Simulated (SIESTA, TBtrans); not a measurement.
# Green-function transport: 6 layers of MgO(001) between V(100) leads (relaxed at zero bias, lead layers held)

Which level of theory is enough for the transmission of 6 layers of MgO(001) between V(100) leads (relaxed at zero bias, lead layers held)? The current runs along the third cell vector; the first and last atoms are layers of the leads.

Program: SIESTA 5.4.2 and TBtrans 5.4.2. Level of theory: PBE, numerical atomic orbitals (DZP), PseudoDojo norm-conserving files converted to PSML; other levels are named step by step, in the first sound run; inputs show where later runs differ. Results are calculated unless marked as measured.

Report form: the programs' logs are mostly left out.

## 1. The starting structure

The cell holds 28 atoms: 16 V, 6 O and 6 Mg. Its edges and angles: a = 2.990 Å, b = 2.990 Å, c = 37.325 Å, α = 90.0°, β = 90.0°, γ = 90.0°. Regions: left electrode layer, 6 atoms (6 V); scattering region, 16 atoms (4 V, 6 O and 6 Mg); right electrode layer, 6 atoms (6 V). The structure's axis is c.

## 2. Relaxation with the leads held

The cell was put together by a script, and a conductance hangs on how the channel binds, so the channel relaxes first, in a cell of fixed length. The input lists the atoms that are held; the electrode layers are among them, since they must match the electrode run.

Input file RELAX.fdf:

```
SystemLabel RELAX
NumberOfAtoms 28
NumberOfSpecies 3
%block ChemicalSpeciesLabel
  1 23 V
  2 8 O
  3 12 Mg
%endblock ChemicalSpeciesLabel
LatticeConstant 1.0 Ang
%block LatticeVectors
  2.990000 0.000000 0.000000
  0.000000 2.990000 0.000000
  0.000000 0.000000 37.325000
%endblock LatticeVectors
AtomicCoordinatesFormat Ang
%block AtomicCoordinatesAndAtomicSpecies
  0.000000 0.000000 0.747500 1
  1.495000 1.495000 2.242500 1
  0.000000 0.000000 3.737500 1
  1.495000 1.495000 5.232500 1
  0.000000 0.000000 6.727500 1
  1.495000 1.495000 8.222500 1
  0.000000 0.000000 9.717500 1
  1.495000 1.495000 11.212500 1
  1.495000 1.495000 13.362500 2
  0.000000 0.000000 13.362500 3
  0.000000 0.000000 15.482500 2
  1.495000 1.495000 15.482500 3
  1.495000 1.495000 17.602500 2
  0.000000 0.000000 17.602500 3
  0.000000 0.000000 19.722500 2
  1.495000 1.495000 19.722500 3
  1.495000 1.495000 21.842500 2
  0.000000 0.000000 21.842500 3
  0.000000 0.000000 23.962500 2
  1.495000 1.495000 23.962500 3
  0.000000 0.000000 26.112500 1
  1.495000 1.495000 27.607500 1
  0.000000 0.000000 29.102500 1
  1.495000 1.495000 30.597500 1
  0.000000 0.000000 32.092500 1
  1.495000 1.495000 33.587500 1
  0.000000 0.000000 35.082500 1
  1.495000 1.495000 36.577500 1
%endblock AtomicCoordinatesAndAtomicSpecies
XC.Functional GGA
XC.Authors PBE
PAO.BasisSize DZP
PAO.EnergyShift 0.01 Ry
PAO.SplitNorm 0.15
Mesh.Cutoff 200 Ry
ElectronicTemperature 1200 K
Spin non-polarized
MaxSCFIterations 100
SCF.MustConverge false
SCF.DM.Tolerance 0.001
SCF.H.Tolerance 0.01 eV
SCF.Mixer.Method Pulay
SCF.Mixer.Weight 0.1
SCF.Mixer.History 8
WriteMullikenPop 1
%block kgrid.MonkhorstPack
  4 0 0 0.0
  0 4 0 0.0
  0 0 1 0.0
%endblock kgrid.MonkhorstPack
Diag.ParallelOverK true
MD.TypeOfRun Broyden
MD.Steps 14
MD.MaxForceTol 0.1 eV/Ang
MD.MaxDispl 0.15 Ang
Geometry.Must.Converge false
WriteForces true
WriteMDXmol true
%block Geometry.Constraints
  atom [1 -- 6]
  atom [23 -- 28]
%endblock Geometry.Constraints
```

Command:

```bash
> OMP_NUM_THREADS=1 mpirun -n 4 siesta RELAX.fdf > relax.out
```

Run time: 6.4 min. Hardware: 4 MPI ranks of Arm Neoverse V1, shared host; peak memory 1.1 GiB.

Relaxation path:

| step | energy less that of the first step (eV) |
| --- | --- |
| 1 | 0.0000 |
| 2 | -0.1142 |
| 3 | -0.2650 |
| 4 | -0.2959 |
| 5 | -0.3205 |

The atoms that moved most (Å):

| atom | dx | dy | dz | length |
| --- | --- | --- | --- | --- |
| V8 | 0.000 | 0.000 | -0.099 | 0.099 |
| V21 | 0.000 | 0.000 | 0.099 | 0.099 |
| V7 | 0.000 | 0.000 | 0.074 | 0.074 |
| V22 | 0.000 | 0.000 | -0.074 | 0.074 |
| Mg20 | 0.000 | 0.000 | 0.072 | 0.072 |
| Mg10 | 0.000 | 0.000 | -0.072 | 0.072 |
| O9 | 0.000 | 0.000 | -0.038 | 0.038 |
| O19 | 0.000 | 0.000 | 0.038 | 0.038 |

Final coordinates:

```xyz
28
Lattice="2.9900 0.0000 0.0000 0.0000 2.9900 0.0000 0.0000 0.0000 37.3250" Properties=species:S:1:pos:R:3 pbc="T T T"
V     0.0000    0.0000    0.7475
V     1.4950    1.4950    2.2425
V     0.0000    0.0000    3.7375
V     1.4950    1.4950    5.2325
V     0.0000    0.0000    6.7275
V     1.4950    1.4950    8.2225
V     0.0000    0.0000    9.7918
V     1.4950    1.4950   11.1138
O     1.4950    1.4950   13.3244
Mg    0.0000    0.0000   13.2902
O     0.0000    0.0000   15.4800
Mg    1.4950    1.4950   15.4917
O     1.4950    1.4950   17.6082
Mg    0.0000    0.0000   17.6079
O     0.0000    0.0000   19.7168
Mg    1.4950    1.4950   19.7173
O     1.4950    1.4950   21.8450
Mg    0.0000    0.0000   21.8335
O     0.0000    0.0000   24.0005
Mg    1.4950    1.4950   24.0348
V     0.0000    0.0000   26.2110
V     1.4950    1.4950   27.5333
V     0.0000    0.0000   29.1025
V     1.4950    1.4950   30.5975
V     0.0000    0.0000   32.0925
V     1.4950    1.4950   33.5875
V     0.0000    0.0000   35.0825
V     1.4950    1.4950   36.5775
```

Numbers from this step:

| Quantity | Value |
| --- | --- |
| free energy | -44531.8154 eV |
| Fermi energy | -5.377 eV |
| orbitals | 436 |
| largest force component on a free atom | 0.09997 eV/Å |
| geometry steps | 6 |

The path lists 5 of the run's 6 geometries; the energy of the last one is missing from the table. From the first geometry to the last the energy changes by -0.321 eV.

## 3. One principal layer of the lead

This step: PBE, numerical atomic orbitals (DZP), PseudoDojo norm-conserving files converted to PSML; periodic bulk run (SIESTA 5.4.2).

System of this step: principal layer of the lead. The cell holds 6 atoms: 6 V. Cell: a = 2.990 Å, b = 2.990 Å, c = 8.970 Å, α = 90.0°, β = 90.0°, γ = 90.0°. The structure's axis is c.

First the electrode alone: a periodic run of one principal layer, saved for the self-energies. Its Fermi level is the reference for all that follows.

Input file ELEC.fdf:

```
SystemLabel ELEC
NumberOfAtoms 6
NumberOfSpecies 3
%block ChemicalSpeciesLabel
  1 23 V
  2 8 O
  3 12 Mg
%endblock ChemicalSpeciesLabel
LatticeConstant 1.0 Ang
%block LatticeVectors
  2.990000 0.000000 0.000000
  0.000000 2.990000 0.000000
  0.000000 0.000000 8.970000
%endblock LatticeVectors
AtomicCoordinatesFormat Ang
%block AtomicCoordinatesAndAtomicSpecies
  0.000000 0.000000 0.747500 1
  1.495000 1.495000 2.242500 1
  0.000000 0.000000 3.737500 1
  1.495000 1.495000 5.232500 1
  0.000000 0.000000 6.727500 1
  1.495000 1.495000 8.222500 1
%endblock AtomicCoordinatesAndAtomicSpecies
XC.Functional GGA
XC.Authors PBE
PAO.BasisSize DZP
PAO.EnergyShift 0.01 Ry
PAO.SplitNorm 0.15
Mesh.Cutoff 300 Ry
ElectronicTemperature 300 K
Spin non-polarized
MaxSCFIterations 200
SCF.MustConverge true
SCF.DM.Tolerance 0.0001
SCF.H.Tolerance 0.001 eV
SCF.Mixer.Method Pulay
SCF.Mixer.Weight 0.05
SCF.Mixer.History 10
WriteMullikenPop 1
%block kgrid.MonkhorstPack
  10 0 0 0.0
  0 10 0 0.0
  0 0 12 0.0
%endblock kgrid.MonkhorstPack
Diag.ParallelOverK true
TS.HS.Save true
TS.DE.Save true
```

Command:

```bash
> OMP_NUM_THREADS=1 mpirun -n 4 siesta ELEC.fdf > periodic.lead.out
```

Wall time 33 s (4 MPI ranks); peak memory 0.78 GiB.

This step gave:

* free energy: -12046.2361 eV
* Fermi energy: -6.672 eV
* orbitals: 114
* largest coupling past the next principal layer: 0 eV

SIESTA lists orbital radii in bohr. The longest on the lead's atoms, 7.34 bohr, is 3.88 Å, so two such orbitals overlap up to 7.77 Å; the nearest atoms of layers two apart are 10.68 Å apart. The projectors of the pseudopotentials let the Hamiltonian reach a little farther than the overlap.

A principal layer may touch only the next one. The stored Hamiltonian has no element past the next layer.

## 4. The junction at zero bias, case PBE, DZP, periodic

This step: PBE, numerical atomic orbitals (DZP), PseudoDojo norm-conserving files converted to PSML; periodic run of the junction (SIESTA 5.4.2).

System of this step: 6 layers of MgO(001) between V(100) leads as built, then relaxed. The cell holds 28 atoms: 16 V, 6 O and 6 Mg. Cell: a = 2.990 Å, b = 2.990 Å, c = 37.325 Å, α = 90.0°, β = 90.0°, γ = 90.0°. Regions: left electrode layer, 6 atoms (6 V); scattering region, 16 atoms (4 V, 6 O and 6 Mg); right electrode layer, 6 atoms (6 V). The structure's axis is c.

The junction runs as a periodic cell, and its Hamiltonian is saved for the transmission.

Input file DEV.fdf:

```
SystemLabel DEV
NumberOfAtoms 28
NumberOfSpecies 3
%block ChemicalSpeciesLabel
  1 23 V
  2 8 O
  3 12 Mg
%endblock ChemicalSpeciesLabel
LatticeConstant 1.0 Ang
%block LatticeVectors
  2.990000 0.000000 0.000000
  0.000000 2.990000 0.000000
  0.000000 0.000000 37.325000
%endblock LatticeVectors
AtomicCoordinatesFormat Ang
%block AtomicCoordinatesAndAtomicSpecies
  0.000000 0.000000 0.747500 1
  1.495000 1.495000 2.242500 1
  0.000000 0.000000 3.737500 1
  1.495000 1.495000 5.232500 1
  0.000000 0.000000 6.727500 1
  1.495000 1.495000 8.222500 1
  0.000000 0.000000 9.791809 1
  1.495000 1.495000 11.113788 1
  1.495000 1.495000 13.324448 2
  -0.000000 -0.000000 13.290201 3
  -0.000000 -0.000000 15.479957 2
  1.495000 1.495000 15.491664 3
  1.495000 1.495000 17.608150 2
  -0.000000 -0.000000 17.607875 3
  -0.000000 -0.000000 19.716804 2
  1.495000 1.495000 19.717252 3
  1.495000 1.495000 21.844995 2
  0.000000 0.000000 21.833508 3
  -0.000000 0.000000 24.000459 2
  1.495000 1.495000 24.034809 3
  -0.000000 0.000000 26.211018 1
  1.495000 1.495000 27.533301 1
  0.000000 0.000000 29.102500 1
  1.495000 1.495000 30.597500 1
  0.000000 0.000000 32.092500 1
  1.495000 1.495000 33.587500 1
  0.000000 0.000000 35.082500 1
  1.495000 1.495000 36.577500 1
%endblock AtomicCoordinatesAndAtomicSpecies
XC.Functional GGA
XC.Authors PBE
PAO.BasisSize DZP
PAO.EnergyShift 0.01 Ry
PAO.SplitNorm 0.15
Mesh.Cutoff 300 Ry
ElectronicTemperature 300 K
Spin non-polarized
MaxSCFIterations 200
SCF.MustConverge true
SCF.DM.Tolerance 0.0001
SCF.H.Tolerance 0.001 eV
SCF.Mixer.Method Pulay
SCF.Mixer.Weight 0.05
SCF.Mixer.History 10
WriteMullikenPop 1
%block kgrid.MonkhorstPack
  10 0 0 0.0
  0 10 0 0.0
  0 0 2 0.0
%endblock kgrid.MonkhorstPack
%block TS.Elecs
  Left
  Right
%endblock TS.Elecs
%block TS.Elec.Left
  HS ELEC.TSHS
  DM-init bulk
  chemical-potential Left
  semi-inf-direction -A3
  electrode-position 1
  bulk true
  Eta 0.0001 eV
  Out-of-core false
  tbt.Out-of-core false
%endblock TS.Elec.Left
%block TS.Elec.Right
  HS ELEC.TSHS
  DM-init bulk
  chemical-potential Right
  semi-inf-direction +A3
  electrode-position end -1
  bulk true
  Eta 0.0001 eV
  Out-of-core false
  tbt.Out-of-core false
%endblock TS.Elec.Right
%block TS.ChemPots
  Left
  Right
%endblock TS.ChemPots
%block TS.ChemPot.Left
  mu V/2
  contour.eq
    begin
      C-Left
      T-Left
    end
%endblock TS.ChemPot.Left
%block TS.Contour.C-Left
  part circle
  from -100.0 eV + V/2 to -10 kT + V/2
  points 40
  method g-legendre
%endblock TS.Contour.C-Left
%block TS.Contour.T-Left
  part tail
  from prev to inf
  points 10
  method g-fermi
%endblock TS.Contour.T-Left
%block TS.ChemPot.Right
  mu -V/2
  contour.eq
    begin
      C-Right
      T-Right
    end
%endblock TS.ChemPot.Right
%block TS.Contour.C-Right
  part circle
  from -100.0 eV - V/2 to -10 kT - V/2
  points 40
  method g-legendre
%endblock TS.Contour.C-Right
%block TS.Contour.T-Right
  part tail
  from prev to inf
  points 10
  method g-fermi
%endblock TS.Contour.T-Right
TS.Elecs.Neglect.Principal true
TS.Contours.Eq.Pole 2.5 eV
%block TS.Contours.nEq
  neq
%endblock TS.Contours.nEq
%block TS.Contour.nEq.neq
  part line
  from -|V|/2 - 5 kT to |V|/2 + 5 kT
  delta 0.02 eV
  method mid-rule
%endblock TS.Contour.nEq.neq
Diag.ParallelOverK true
SaveElectrostaticPotential true
DM.UseSaveDM true
SolutionMethod diagon
TS.HS.Save true
```

Command:

```bash
> OMP_NUM_THREADS=1 mpirun -n 4 siesta DEV.fdf > periodic.scf0.out
```

It took 5.9 min on 4 MPI ranks; peak memory 1.2 GiB.

This step gave:

```yaml
free_energy: -44530.9457 eV
fermi_energy: -5.368 eV
orbitals: 436
lead_step: 0.005041 eV
```

This run is periodic; the leads' self-energies come in only at the next step. Counted from each run's Fermi level, the end layer's on-site energies lie 0.0050 eV from those of the bulk electrode, a small step on average.

## 5. Transmission at zero bias, case PBE, DZP, periodic

This step: PBE, numerical atomic orbitals (DZP), PseudoDojo norm-conserving files converted to PSML; Hamiltonian of the periodic cell between leads' self-energies (TBtrans 5.4.2).

T(E) comes from the Green function of the saved Hamiltonian with both leads attached, energy by energy.

Input file TBT.fdf:

```
TS.Voltage 0 eV
TBT.HS DEV.TSHS
%block TBT.k
  18 0 0 0.0
  0 18 0 0.0
  0 0 1 0.0
%endblock TBT.k
%block TBT.Contour.line
  from -1.02 eV to 1.02 eV
  delta 0.04 eV
  method mid-rule
%endblock TBT.Contour.line
TBT.T.Bulk true
TBT.DOS.Gf true
TBT.T.Eig 0
TBT.Elecs.Eta 0.0001 eV
%include DEV.fdf
```

Command:

```bash
> OMP_NUM_THREADS=1 mpirun -n 4 tbtrans TBT.fdf > periodic.tbt0.out
```

Wall time 5.4 min (4 MPI ranks); peak memory 0.22 GiB.

This step gave:

- transmission at the Fermi level: 1.05e-6
- open channels of the lead: 2.537
- conductance: 2.48e-6 G₀
- conductance per area: 2.15e9 S/m²

One spin. Transmission against energy, zero at the Fermi level:

| energy (eV) | transmission |
| --- | --- |
| -1.000 | 2.5e-6 |
| -0.960 | 4.3e-6 |
| -0.880 | 4.8e-6 |
| -0.840 | 1.6e-6 |
| -0.800 | 4.7e-6 |
| -0.720 | 1.1e-6 |
| -0.680 | 8.9e-7 |
| -0.640 | 7.9e-7 |
| -0.560 | 7.4e-7 |
| -0.520 | 7.6e-7 |
| -0.440 | 1.3e-6 |
| -0.400 | 7.9e-7 |
| -0.360 | 9.5e-7 |
| -0.280 | 1.5e-6 |
| -0.240 | 1.1e-6 |
| -0.200 | 1.0e-6 |
| -0.120 | 1.1e-6 |
| -0.080 | 9.1e-7 |
| -0.040 | 9.3e-7 |
| 0.000 | 1.0e-6 |
| 0.040 | 5.0e-6 |
| 0.080 | 2.8e-6 |
| 0.120 | 2.9e-6 |
| 0.200 | 6.2e-6 |
| 0.240 | 0.0115 |
| 0.280 | 2.1e-4 |
| 0.360 | 9.4e-5 |
| 0.400 | 4.1e-5 |
| 0.440 | 2.3e-6 |
| 0.520 | 5.5e-6 |
| 0.560 | 1.1e-5 |
| 0.640 | 5.9e-5 |
| 0.680 | 1.4e-4 |
| 0.720 | 3.9e-4 |
| 0.800 | 0.00549 |
| 0.840 | 0.0133 |
| 0.880 | 0.00980 |
| 0.960 | 0.00577 |
| 1.000 | 0.00635 |

At the mean Fermi level; k in fractions of b1, b2. Transmission by k, the first 40 of 164 rows:

| k1 | k2 | weight | t |
| --- | --- | --- | --- |
| -0.4444 | 0 | 0.006173 | 5.48e-7 |
| -0.3889 | 0 | 0.006173 | 3.76e-7 |
| -0.3333 | 0 | 0.006173 | 3.81e-7 |
| -0.2778 | 0 | 0.006173 | 3.89e-7 |
| -0.2222 | 0 | 0.006173 | 3.66e-7 |
| -0.1667 | 0 | 0.006173 | 9.62e-6 |
| -0.1111 | 0 | 0.006173 | 7.00e-6 |
| -0.05556 | 0 | 0.006173 | 1.82e-7 |
| 0 | 0 | 0.003086 | 3.38e-13 |
| 0.5 | 0 | 0.003086 | 4.10e-7 |
| -0.4444 | 0.05556 | 0.006173 | 5.43e-7 |
| -0.3889 | 0.05556 | 0.006173 | 3.87e-7 |
| -0.3333 | 0.05556 | 0.006173 | 5.64e-7 |
| -0.2778 | 0.05556 | 0.006173 | 1.06e-6 |
| -0.2222 | 0.05556 | 0.006173 | 9.06e-7 |
| -0.1667 | 0.05556 | 0.006173 | 3.50e-6 |
| -0.1111 | 0.05556 | 0.006173 | 4.69e-6 |
| -0.05556 | 0.05556 | 0.006173 | 2.71e-10 |
| 0 | 0.05556 | 0.006173 | 1.82e-7 |
| 0.05556 | 0.05556 | 0.006173 | 2.71e-10 |
| 0.1111 | 0.05556 | 0.006173 | 4.69e-6 |
| 0.1667 | 0.05556 | 0.006173 | 3.50e-6 |
| 0.2222 | 0.05556 | 0.006173 | 9.06e-7 |
| 0.2778 | 0.05556 | 0.006173 | 1.06e-6 |
| 0.3333 | 0.05556 | 0.006173 | 5.64e-7 |
| 0.3889 | 0.05556 | 0.006173 | 3.87e-7 |
| 0.4444 | 0.05556 | 0.006173 | 5.43e-7 |
| 0.5 | 0.05556 | 0.006173 | 2.87e-7 |
| -0.4444 | 0.1111 | 0.006173 | 1.57e-7 |
| -0.3889 | 0.1111 | 0.006173 | 2.50e-7 |
| -0.3333 | 0.1111 | 0.006173 | 4.93e-7 |
| -0.2778 | 0.1111 | 0.006173 | 4.05e-7 |
| -0.2222 | 0.1111 | 0.006173 | 1.00e-6 |
| -0.1667 | 0.1111 | 0.006173 | 7.41e-7 |
| -0.1111 | 0.1111 | 0.006173 | 2.52e-6 |
| -0.05556 | 0.1111 | 0.006173 | 4.69e-6 |
| 0 | 0.1111 | 0.006173 | 7.00e-6 |
| 0.05556 | 0.1111 | 0.006173 | 4.69e-6 |
| 0.1111 | 0.1111 | 0.006173 | 2.52e-6 |
| 0.1667 | 0.1111 | 0.006173 | 7.41e-7 |

Mulliken DOS an atom, one spin over height of the atomic layer and energy from the Fermi level.

log10 of the mean of each cell in states/eV; the least values stand at a floor. Values, 12 rows by 10 columns:
```
-0.7 -0.6 -2.1 -2.4 -2.5 -2.5 -2.4 -2.1 -0.6 -0.7
-0.7 -0.5 -2.1 -2.4 -2.5 -2.5 -2.4 -2.1 -0.5 -0.7
-0.5 -0.3 -2.0 -3.0 -4.0 -4.0 -3.0 -2.0 -0.2 -0.4
-0.3  0.1 -1.6 -2.8 -4.1 -4.1 -2.8 -1.5  0.1 -0.2
-0.1  1.2 -0.5 -1.5 -2.6 -2.6 -1.4 -0.4  1.3  0.0
-0.2 -0.3 -1.7 -3.0 -4.1 -4.1 -3.0 -1.7 -0.3 -0.2
 0.0 -0.2 -1.6 -2.9 -4.1 -4.1 -2.9 -1.6 -0.2  0.0
 0.0 -0.2 -1.4 -2.8 -4.1 -4.1 -2.8 -1.4 -0.2  0.0
 0.0 -0.2 -1.6 -3.0 -4.1 -4.1 -3.0 -1.6 -0.2  0.0
 0.0 -0.2 -1.7 -3.1 -4.1 -4.1 -3.1 -1.7 -0.2  0.0
 0.0 -0.2 -1.7 -3.2 -4.1 -4.1 -3.2 -1.7 -0.2  0.0
 0.0 -0.1 -1.7 -3.3 -4.0 -4.0 -3.3 -1.7 -0.1  0.0
```
Columns: height of the atomic layer (Å) from 9.79 to 27.5 (not evenly spaced); rows upwards: energy from the Fermi level (eV) from -1 to 1.

One spin. Table of open channels of the lead by energy, zero at the Fermi level:

| energy (eV) | open channels of the lead |
| --- | --- |
| -1.000 | 1.92 |
| -0.920 | 2.00 |
| -0.800 | 2.13 |
| -0.720 | 2.22 |
| -0.600 | 2.10 |
| -0.520 | 2.30 |
| -0.440 | 2.18 |
| -0.320 | 2.57 |
| -0.240 | 2.85 |
| -0.160 | 2.84 |
| -0.040 | 2.62 |
| 0.000 | 2.54 |
| 0.040 | 2.39 |
| 0.160 | 2.18 |
| 0.240 | 1.98 |
| 0.320 | 1.71 |
| 0.440 | 1.23 |
| 0.520 | 1.20 |
| 0.600 | 1.17 |
| 0.720 | 1.05 |
| 0.800 | 1.08 |
| 0.920 | 1.07 |
| 1.000 | 1.01 |

The conductance is 2.5e-6 G0. That is a thermal mean; T at the Fermi level itself gives 1.0e-6 G0, and T(E) is not smooth near it. By hand: With G0 = 2e²/h = 77.48 µS, G = 2.5e-6 × 77.48 µS = 1.9e-4 µS, a resistance of 5.21 GΩ a cell. Per area that is a resistance of 466 Ω µm². The largest transmission lies at k = (0.50, 0.50), 1.1e-5.

(Part 1 of 2 ends here.)

[Logs are printed without paths, hosts, clocks, repeated set-up lines and the standing remarks that a program may print on its own settings, such as how far it seeks lower states.]

[Hosts, paths, dates, database ids (printed as entryN), source tags and the programs' standing remarks are cut or masked in the printed files.]
